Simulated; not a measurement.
# ZrPbO3 in Ima2, a phase reached by a soft mode: following an unstable mode, part 2 of 2

Wanted: the energy along a soft mode of ZrPbO3 in Ima2, a phase reached by a soft mode and the structure at the end.

DFT PBEsol, scalar-relativistic, plane waves, PAW; PAW set soft_1.

So far. Step 5 (Energy along the mode, all amplitudes (two of the runs …): The lowest of the steps tried is at 0.14 Å, 0.251 meV/atom below the parent; the bottom of the well need not coincide with a step. Step 7 (The new phase in its own primitive cell): The largest force component left is 0.28 meV/Å and the pressure is 0.001 GPa, within the tolerances set. The cell now holds 14.22 Å³/atom.

## (8) Modes of the new phase

A relaxed structure may still be a saddle point, so its zone-centre modes are computed. The response to a homogeneous field gives the Born charges and the dielectric tensor.

input.yaml reads:

```yaml
crystal:
  lattice:
    - [2.9213342743, 1.6866331297, 4.8097493716]
    - [-2.9213342743, 1.6866331297, 4.8097493716]
    - [0.0, -3.3732662594, 4.8097493716]
  atoms:
    - { symbol: Pb, position: [0.2352946019, 0.2352946019, 0.2352946019] }
    - { symbol: Pb, position: [0.7352946019, 0.7352946019, 0.7352946019] }
    - { symbol: Zr, position: [0.0053713552, 0.0053713552, 0.0053713552] }
    - { symbol: Zr, position: [0.5053713552, 0.5053713552, 0.5053713552] }
    - { symbol: O, position: [0.2124440418, 0.3131308535, 0.7853398513] }
    - { symbol: O, position: [0.8131308535, 0.7124440418, 0.2853398513] }
    - { symbol: O, position: [0.2853398513, 0.8131308535, 0.7124440418] }
    - { symbol: O, position: [0.7853398513, 0.2124440418, 0.3131308535] }
    - { symbol: O, position: [0.7124440418, 0.2853398513, 0.8131308535] }
    - { symbol: O, position: [0.3131308535, 0.7853398513, 0.2124440418] }
kpoints:
  mp_grid: { grid: [6, 6, 6] }
hamiltonian:
  xc: pbesol
  pseudopotentials: { kind: paw, paw: { folder: soft_1 }, xc_functional: pbe }
scf:
  occupations: { method: fixed }
output:
  eigenvalues: true
phonons:
  method: dfpt
  dielectric: true
  rigid_motions: translations
```

On the command line:

```bash
> dft run input.yaml --threads 8 --pin off --max-ram 16384MiB --backend cpu --events-out ev --progress --plain --runs-dir out
```

Elapsed: 2.7 min, on 8 threads of Arm Neoverse V2, shared host; peak memory 3.7 GiB; 20 min of CPU time.

Numbers from this step:

```yaml
sum_rule_residual_before_enforcement: 7.16e-5 eV/Å²
miss_of_the_charge_sum_rule: 0.01737 e
estimated_error_of_the_dielectric_tensor: 0.02758
estimated_error_of_the_born_charges: 0.02543 e
point_group: 3m
highest_optical_mode_at_the_zone_centre_no_lo_to_term: 770.5 cm⁻¹
lowest_optical_zone_centre_mode: 57.24 cm⁻¹
mean_high_frequency_dielectric_constant: 6.242
largest_born_charge_third_of_the_trace: 5.800 e
mean_static_dielectric_constant: 70.47
top_of_the_zone_centre_spectrum_with_the_field: 770.5 cm⁻¹
```

Without the LO-TO term. Patterns of degenerate modes are one choice out of their space. Modes at Γ, with each element's share of the kinetic energy:

| mode | frequency (cm⁻¹) | symmetry | Pb % | Zr % | O % |
| --- | --- | --- | --- | --- | --- |
| 1 | 0.0 | acoustic | 60 | 26 | 14 |
| 2 | 0.0 | acoustic | 60 | 26 | 14 |
| 3 | 0.0 | acoustic | 60 | 26 | 14 |
| 4 | 57.2 | E | 88 | 4 | 8 |
| 5 | 57.2 | E | 88 | 4 | 8 |
| 6 | 79.4 | E | 45 | 18 | 37 |
| 7 | 79.4 | E | 45 | 18 | 37 |
| 8 | 81.4 | A2 | 96 | 3 | 1 |
| 9 | 99.8 | A1 | 30 | 21 | 49 |
| 10 | 148.7 | E | 3 | 2 | 95 |
| 11 | 148.7 | E | 3 | 2 | 95 |
| 12 | 166.7 | A1 | 10 | 25 | 64 |
| 13 | 199.4 | E | 2 | 51 | 47 |
| 14 | 199.4 | E | 2 | 51 | 47 |
| 15 | 217.9 | A2 | 1 | 2 | 97 |
| 16 | 236.8 | A1 | 0 | 25 | 75 |
| 17 | 248.0 | E | 0 | 4 | 96 |
| 18 | 248.0 | E | 0 | 4 | 96 |
| 19 | 273.8 | E | 1 | 86 | 13 |
| 20 | 273.8 | E | 1 | 86 | 13 |
| 21 | 280.0 | A2 | 4 | 94 | 2 |
| 22 | 320.6 | E | 1 | 0 | 99 |
| 23 | 320.6 | E | 1 | 0 | 99 |
| 24 | 349.6 | A2 | 0 | 0 | 100 |
| 25 | 488.2 | E | 0 | 3 | 97 |
| 26 | 488.2 | E | 0 | 3 | 97 |
| 27 | 513.8 | A1 | 0 | 3 | 97 |
| 28 | 539.7 | E | 0 | 5 | 95 |
| 29 | 539.7 | E | 0 | 5 | 95 |
| 30 | 770.5 | A2 | 0 | 0 | 100 |

Displacements in mode 5 (57.2 cm⁻¹), the largest set to 1:
```
Pb1  1.00 -0.22  0.00
Pb2 -0.75  0.69  0.00
Zr3 -0.27 -0.22  0.00
Zr4 -0.02 -0.35  0.00
O5  -0.19 -0.31 -0.10
O6  -0.41 -0.50  0.23
O7  -0.12 -0.35  0.13
O8  -0.20 -0.64 -0.25
O9  -0.13 -0.68 -0.35
O10 -0.48 -0.46  0.35
```

Displacements in mode 7 (79.4 cm⁻¹), the largest set to 1:
```
Pb1  0.20  0.48  0.00
Pb2  0.52 -0.06  0.00
Zr3 -0.39 -0.29  0.00
Zr4 -0.45 -0.20  0.00
O5  -1.00 -0.12 -0.30
O6  -0.67 -0.66  0.43
O7  -0.50 -0.67 -0.12
O8  -0.83 -0.10 -0.12
O9  -0.60 -0.81 -0.31
O10 -0.90 -0.26  0.43
```

Optical modes at the zone centre, without and with the macroscopic field of the longitudinal modes; each column is sorted by frequency, so a row need not hold one and the same mode. Modes with and without the field, by row:

| rank among optical modes | no field (cm⁻¹) | q along (1, 0, 0) (cm⁻¹) | q along (0, 0, 1) (cm⁻¹) |
| --- | --- | --- | --- |
| 1 | 57.2 | 57.2 | 57.2 |
| 2 | 57.2 | 60.4 | 57.2 |
| 3 | 79.4 | 79.4 | 79.4 |
| 4 | 79.4 | 81.4 | 79.4 |
| 5 | 81.4 | 99.8 | 81.4 |
| 6 | 99.8 | 114.2 | 126.4 |
| 7 | 148.7 | 148.7 | 148.7 |
| 8 | 148.7 | 149.6 | 148.7 |
| 9 | 166.7 | 166.7 | 173 |
| 10 | 199.4 | 199.4 | 199.4 |
| 11 | 199.4 | 217.9 | 199.4 |
| 12 | 217.9 | 236.8 | 217.9 |
| 13 | 236.8 | 246.6 | 248 |
| 14 | 248 | 248 | 248 |
| 15 | 248 | 268.2 | 273.8 |
| 16 | 273.8 | 273.8 | 273.8 |
| 17 | 273.8 | 280 | 280 |
| 18 | 280 | 320.5 | 320.6 |
| 19 | 320.6 | 320.6 | 320.6 |
| 20 | 320.6 | 349.6 | 349.6 |
| 21 | 349.6 | 365.9 | 392 |
| 22 | 488.2 | 488.2 | 488.2 |
| 23 | 488.2 | 513.8 | 488.2 |
| 24 | 513.8 | 539.4 | 539.7 |
| 25 | 539.7 | 539.7 | 539.7 |
| 26 | 539.7 | 650 | 638 |
| 27 | 770.5 | 770.5 | 770.5 |

Born charge (rows field, columns displacement) (e), principal values of the symmetric part by kind of site:

| atom | atoms with these values | low | middle | high | mean |
| --- | --- | --- | --- | --- | --- |
| Pb1 | 2 | 3.31 | 3.57 | 3.57 | 3.48 |
| Zr3 | 2 | 5.48 | 5.96 | 5.96 | 5.80 |
| O5 | 6 | -4.60 | -2.59 | -2.09 | -3.09 |

In full for O5:

```
-2.29  0.01 -0.28
-0.10 -4.06 -0.93
-0.32 -0.93 -2.93
```

High-frequency dielectric tensor:

```
6.34 0.00 0.00
0.00 6.34 0.00
0.00 0.00 6.05
```

Static dielectric tensor (ions relaxed, fixed cell):

```
83.64  0.00  0.00
 0.00 83.64  0.00
 0.00  0.00 44.12
```

Transverse modes. Infrared lines, with heights relative to the strongest:

| position (cm⁻¹) | label | relative intensity |
| --- | --- | --- |
| 57 | E | 5.9 |
| 79 | E | 31 |
| 81 | A2 | 0.0 |
| 100 | A1 | 13 |
| 149 | E | 1.3 |
| 167 | A1 | 3.9 |
| 199 | E | 100 |
| 218 | A2 | 0.0 |
| 237 | A1 | 51 |
| 248 | E | 2.5 |
| 274 | E | 8.1 |
| 280 | A2 | 0.0 |
| 320 | E | 0.1 |
| 350 | A2 | 0.0 |
| 488 | E | 76 |
| 514 | A1 | 28 |
| 540 | E | 0.4 |
| 770 | A2 | 0.0 |

Before it was imposed, the acoustic sum rule was missed by 7.2e-5 eV/Å² and the charge sum rule by 0.017 e. Small misses are needed for a sound result but don't prove that mesh and cutoff are converged. The lowest optical mode is real, 57.2 cm⁻¹.

## (9) The phases reached

The phases reached along the modes that were followed are set side by side.

Energies are those of the first relaxation, on the mesh of the frozen mode; space group, volume and gap are those of the last relaxation. Phases, by row:

| mode frozen in | space group | energy from parent (meV/atom) | volume (Å³/atom) | gap on mesh (eV) | lowest zone-centre optical mode (cm⁻¹) | largest shift (Å) |
| --- | --- | --- | --- | --- | --- | --- |
| parent | Ima2 | 0 | 14.21 | 2.71 | – | – |
| q = (0, 0, 0), 36i cm⁻¹ | R3c | -1.81 | 14.22 | 2.958 | 57.2 | 0.275 |

## (10) Outcome

```json
{
  "unstable mode of the parent": "q = (0, 0, 0), 36i cm⁻¹",
  "depth at the lowest point sampled": "0.251 meV/atom",
  "largest atomic shift at that point": "0.14 Å",
  "space group reached (within 0.01 Å)": "R3c",
  "energy gained over the parent (first relaxation, on the mesh of the frozen mode)": "1.81 meV/atom",
  "volume per atom, phase reached": "14.2 Å³",
  "gap on the k-mesh, phase reached": "2.96 eV",
  "lowest optical zone-centre mode, phase reached": "57.2 cm⁻¹",
  "highest optical mode at the zone centre (no LO-TO term), phase reached": "771 cm⁻¹"
}
```

What this shows: Along this mode the structure falls into R3c, 1.81 meV/atom below the parent. At the parent's cell the well is 0.251 meV/atom deep on the steps tried, with its lowest point at a shift of 0.14 Å. Relaxing atoms and cell changes the gain by +1.56 meV/atom against the lowest step (energies at zero smearing). Most of the total comes from this relaxation. The new phase has no imaginary mode at the zone centre of its cell; other wavevectors were not checked. How so shallow a well moves with the k mesh was not tested. Each path keeps the symmetry of its pattern, so a lower phase may lie along a pattern not tried. Spin-orbit coupling is left out, which can matter for the heavy elements here. The PAW files were made for PBE and serve the other functionals too. The starting cell was built on a prototype and not taken from a measurement, so the phase need not exist.

[Logs are printed without paths, hosts, clocks, repeated set-up lines and the standing remarks that a program may print on its own settings, such as how far it seeks lower states.]

[Hosts, paths, dates, database ids (printed as entryN), source tags and the programs' standing remarks are cut or masked in the printed files.]
